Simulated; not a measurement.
# Lattice dynamics of PbF2 (model cell, started as rutile), part 3 of 3

How does PbF2 (model cell, started as rutile) vibrate, and is this structure a minimum?

DFT PBEsol, scalar-relativistic, plane waves, PAW.

So far. Step 3 (Tight relaxation): The largest force component left is 0.046 meV/Å and the pressure is -0.004 GPa, within the tolerances set. The cell now holds 20.29 Å³/atom. Step 4 (Zone-centre response): Before it was imposed, the acoustic sum rule was missed by 2.2e-5 eV/Å² and the charge sum rule by 0.0018 e. Small misses are needed for a sound result but don't prove that mesh and cutoff are converged. The relaxed cell has a = 5.596, c = 3.888 Å (conventional setting).

The structure was built from a prototype and need not be the compound's stable phase.

### 5. Phonons on a q mesh

The mesh has a single point along some directions, so zone-edge points there are not solved. Linear response on a 1×1×2 q mesh gives force constants as far as a supercell of that size would, and the tensors from the zone-centre run are typed in so that the long-range dipole term is interpolated apart.

File input.yaml:

```yaml
crystal:
  lattice:
    - [5.5955789177, 0.0, 0.0]
    - [0.0, 5.5955789177, 0.0]
    - [0.0, 0.0, 3.8880504769]
  atoms:
    - { symbol: Pb, position: [0.0, 0.0, 0.0] }
    - { symbol: Pb, position: [0.5, 0.5, 0.5] }
    - { symbol: F, position: [0.307730761, 0.307730761, 0.0] }
    - { symbol: F, position: [0.692269239, 0.692269239, 0.0] }
    - { symbol: F, position: [0.807730761, 0.192269239, 0.5] }
    - { symbol: F, position: [0.192269239, 0.807730761, 0.5] }
kpoints:
  mp_grid: { grid: [4, 4, 6] }
hamiltonian:
  xc: pbesol
scf:
  occupations: { method: fixed }
output:
  eigenvalues: true
phonons:
  method: dfpt
  qmesh: [1, 1, 2]
  temperatures: { t_max: 1000, t_step: 50 }
  qpath:
    path:
      - [[0.0, 0.0, 0.0], [0.0, 0.5, 0.0], [0.5, 0.5, 0.0], [0.0, 0.0, 0.0], [0.0, 0.0, 0.5], [0.0, 0.5, 0.5], [0.5, 0.5, 0.5], [0.0, 0.0, 0.5]]
      - [[0.0, 0.5, 0.0], [0.0, 0.5, 0.5]]
      - [[0.5, 0.5, 0.0], [0.5, 0.5, 0.5]]
    npoints: 10
  non_analytic_term:
    high_frequency_dielectric_tensor: [[3.0708, 0.0, 0.0], [0.0, 3.0708, 0.0], [0.0, 0.0, 3.2795]]
    born_effective_charges:
      - { species: Pb, tensor: [[2.8893, 0.4633, 0.0], [0.4633, 2.8893, 0.0], [0.0, 0.0, 3.5877]] }
      - { species: Pb, tensor: [[2.8893, -0.4633, 0.0], [-0.4633, 2.8893, 0.0], [0.0, 0.0, 3.5877]] }
      - { species: F, tensor: [[-1.4446, -0.9862, 0.0], [-0.9862, -1.4446, 0.0], [0.0, 0.0, -1.7939]] }
      - { species: F, tensor: [[-1.4446, -0.9862, 0.0], [-0.9862, -1.4446, 0.0], [0.0, 0.0, -1.7939]] }
      - { species: F, tensor: [[-1.4446, 0.9862, 0.0], [0.9862, -1.4446, 0.0], [0.0, 0.0, -1.7939]] }
      - { species: F, tensor: [[-1.4446, 0.9862, 0.0], [0.9862, -1.4446, 0.0], [0.0, 0.0, -1.7939]] }
    source: "zone-centre run at this cell"
```

Launch:

```
dft run input.yaml --threads 8 --pin off --max-ram 14336MiB --backend cpu --events-out ev --progress --plain --runs-dir out
```

Numbers of over 12 decimals in the logs are rounded to 6 here.

Log:

```text
Warning: phonons: the dynamical matrix that this run interpolates holds no multipole term above the dipole-dipole one, and a site of this crystal is no centre of inversion, so its interpolated transverse optical and acoustic branches and sound speeds can stay off near Gamma, and the density of states and the thermodynamics with them. What a run solves at a wave vector of phonons.qpoints, Gamma apart, where the deck admits one, is free of this, and under fd what a larger phonons.supercell samples
[...]
Crystal: 6 atoms, lattice volume = 121.737 Å³
Basis set: ecut = 420 eV, 2401 PW (Γ), exchange–correlation on 80×80×60 points (8 copies of the dense FFT grid, shifted against one another)
Bands: 34, of which v1, the nominal top of the filled ones, is band 28 counted from 1 (27 counted from 0)
Symmetry: 16 space group operations
k-points: 24 of 96
[...]
SCF iter   1: F=—  HF=-26714.058298 eV  |F-HF|=—  |Δ(HF+E_count)|=         —  Δρ=1.19e-2  dr2=1.15e-1  ethr=1.77e-3  ⟨swp⟩=5.0  Hψ=2855  notcnv=0  defer=92
[...]
SCF iter  10: F=-26714.030824 eV  HF=-26714.030824 eV  |F-HF|=3.64e-12  |Δ(HF+E_count)|=  2.55e-11  Δρ=2.09e-8  dr2=6.78e-13  ethr=1.00e-12  ⟨swp⟩=11.2  Hψ=4509  notcnv=0
SCF 1 converged in 10 iterations: F = -26714.030824 eV  dr2 = 6.78e-13
[...]
NSCF: frozen V_eff on 24 k-points
[...]
DFPT response loops at q = (0, 0, 0) (fractional): preconditioner auto → none (the input reference at scf.mixing.eps_inf says where Resta's filter doesn't serve); β = 0.50; Broyden in place of MSR1
[...]
SCF converged after 10 iterations
Free energy (F): -26714.030824 eV
[...]
Internal energy: -26714.030824 eV  (E = F + TS)
E sigma→0 (E₀):  -26714.030824 eV
Fermi energy:    3.753022 eV
[...]
--- Band table (eV; the first three rows and the last of 24) ---
  k-point 0: bands = [... 24 lower, 1.3158, 1.3158, 1.5627, 3.7050, 7.5030, 7.5030, 10.6994, 10.6994, ... 2 higher]
  k-point 1: bands = [... 24 lower, 1.3176, 1.4818, 1.5106, 3.7530, 7.9725, 7.9725, 9.8319, 10.6956, ... 2 higher]
  k-point 2: bands = [... 24 lower, 1.2741, 1.3666, 2.4597, 3.7042, 8.9481, 9.0046, 9.0046, 9.6719, ... 2 higher]
  k-point 23: bands = [... 24 lower, 1.3500, 1.3500, 2.9253, 2.9253, 9.1266, 9.1266, 9.3628, 9.3628, ... 2 higher]
--- Phonons (Γ-DFPT): 4 representative perturbations + reference (Σ response iterations 13) ---
  ASR residual: 1.997e-5 → 0.000e0 eV/Å²; symmetrization residual: 6.455e-6 eV/Å²
  ASR residual per site (eV/Å²): 1.90e-5 1.90e-5 2.00e-5 2.00e-5 2.00e-5 2.00e-5
[...]
--- Phonons (arbitrary-q DFPT): 2 irreducible q on the 1×1×2 mesh ---
  q = [0.0000, 0.0000, 0.0000] (star 1, of the zone-centre solve; hermiticity 2.27e-6, symmetrization 2.36e-12): -0.00 -0.00 0.00 39.56 45.44 45.44 48.08 72.72 114.17 114.17 115.03 151.61 161.06 161.06 221.76 221.76 292.60 371.31
  q = [0.0000, 0.0000, -0.5000] (star 1, 4 solved perturbations in 136 linear systems a pass and spin channel, the states on 40 of 96 k-point pairs; hermiticity 2.01e-6, symmetrization 1.01e-12): -59.57 -59.57 65.61 65.61 75.30 75.30 100.42 100.42 117.24 117.24 117.48 117.48 198.95 198.95 226.12 226.12 328.01 328.01
  sum rule: each row above includes the acoustic sum rule's correction from the zone centre's row sums; it moved no ω² by more than (0.70 cm⁻¹)²
  mesh force constants: q→R imaginary residual 0.00e0; ASR residual 1.997e-5 → 0.000e0 eV/Å²; symmetrization residual 2.665e-15 eV/Å²
  interpolated dispersion: 94 rows × 18 modes
  density of states and harmonic sums: on the 11×11×16 q-mesh, interpolated from the force constants of a 1×1×2 supercell (with the dipole–dipole term of supplied tensors)
  largest difference from the sums on the solved wave vectors: F 4.22e-1 eV, S 5.89e-4 and C_V 1.65e-4 eV/K
  zero-point energy: 0.154670 eV/cell   skipped modes (ω ≤ 0): 125, of them read as no rigid motion or as one in doubt: 122 (5.713e-1 modes/cell left out, lowest -59.57 cm⁻¹)   left out of the sums: 3.18e-2 of the cell's modes: C_V's classical limit lies that fraction below 3 k_B per atom; for a crystal, a wire or a layer, F and S can be off by more, and a phonons.interpolated_qmesh denser along its periods is the remedy for the sampling
```

Run time: 18 s. Hardware: 8 threads of Arm Neoverse V2, shared host; peak memory 0.97 GiB; 2.2 min of CPU time.

Numbers from this step:

- sum-rule residual before enforcement: 2.00e-5 eV/Å²
- lowest mode on the q mesh (acoustic modes at Γ apart): -59.57 cm⁻¹
- highest frequency at a solved wavevector (no LO-TO term at Γ): 371.3 cm⁻¹

Frequencies (cm⁻¹) solved at each irreducible wavevector; negative means imaginary. Frequencies by wavevector, by row:

```tsv
q in reciprocal lattice units	star	mode 1	mode 2	mode 3	mode 4	mode 16	mode 17	mode 18
0 0 0	1	0	0	0	39.6	221.8	292.6	371.3
0 0 -0.5	1	-59.6	-59.6	65.6	65.6	226.1	328	328
```

Symmetry leaves 2 wavevectors to solve. The lowest mode among them, the acoustic zeros apart, lies at q = (0, 0, -0.5) and is imaginary, 59.6i cm⁻¹, so the energy falls along it.

### 6. Outcome

```yaml
space_group_after_relaxation_within_0p01_a: P4_2/mnm
volume_per_atom: 20.3 Å³
gap_on_the_k_mesh: 3.63 eV
highest_optical_mode_at_the_zone_centre_no_lo_to_term: 371 cm⁻¹
top_of_the_zone_centre_spectrum_with_the_field: 371 cm⁻¹
lowest_optical_zone_centre_mode: 39.6 cm⁻¹
mean_high_frequency_dielectric_constant: 3.14
mean_static_dielectric_constant: 19.6
largest_born_charge_third_of_the_trace: 3.12 e
lowest_mode_on_the_q_mesh_acoustic_modes_at_gamma_apart: -59.6 cm⁻¹
imaginary_modes_on_the_1x1x2_q_mesh: yes
```

What this shows: Modes are clearly imaginary (beyond 10i cm⁻¹) at 1 of the 2 irreducible wavevectors, most at q = (0, 0, -0.5) (59.6i cm⁻¹), so this structure is not a minimum of the energy. Without the field, the optical modes at Γ span 40 to 371 cm⁻¹. The highest mode in this list at Γ, 371.3 cm⁻¹, is mostly motion of F (100 % of the kinetic energy). The macroscopic field leaves the top of the zone-centre spectrum where it is. Lattice motion raises the mean dielectric constant from 3.140 to 19.60. The strongest infrared line is at 161 cm⁻¹. Averaged over orientations, the strongest Raman line at 532 nm and 300 K is at 222 cm⁻¹. The q mesh is too sparse to interpolate, so only the solved wavevectors are given. The program warns that the interpolation holds no quadrupole term, so branches close to Γ can be off in this crystal. Spin-orbit coupling is left out, which can matter for the heavy elements here. The starting cell was built on a prototype and not taken from a measurement, so the phase need not exist. These are harmonic frequencies at zero temperature: anharmonic shifts, linewidths and thermal expansion are left out.

[Logs are printed without paths, hosts, clocks, repeated set-up lines and the standing remarks that a program may print on its own settings, such as how far it seeks lower states.]

[Hosts, paths, dates, database ids (printed as entryN), source tags and the programs' standing remarks are cut or masked in the printed files.]
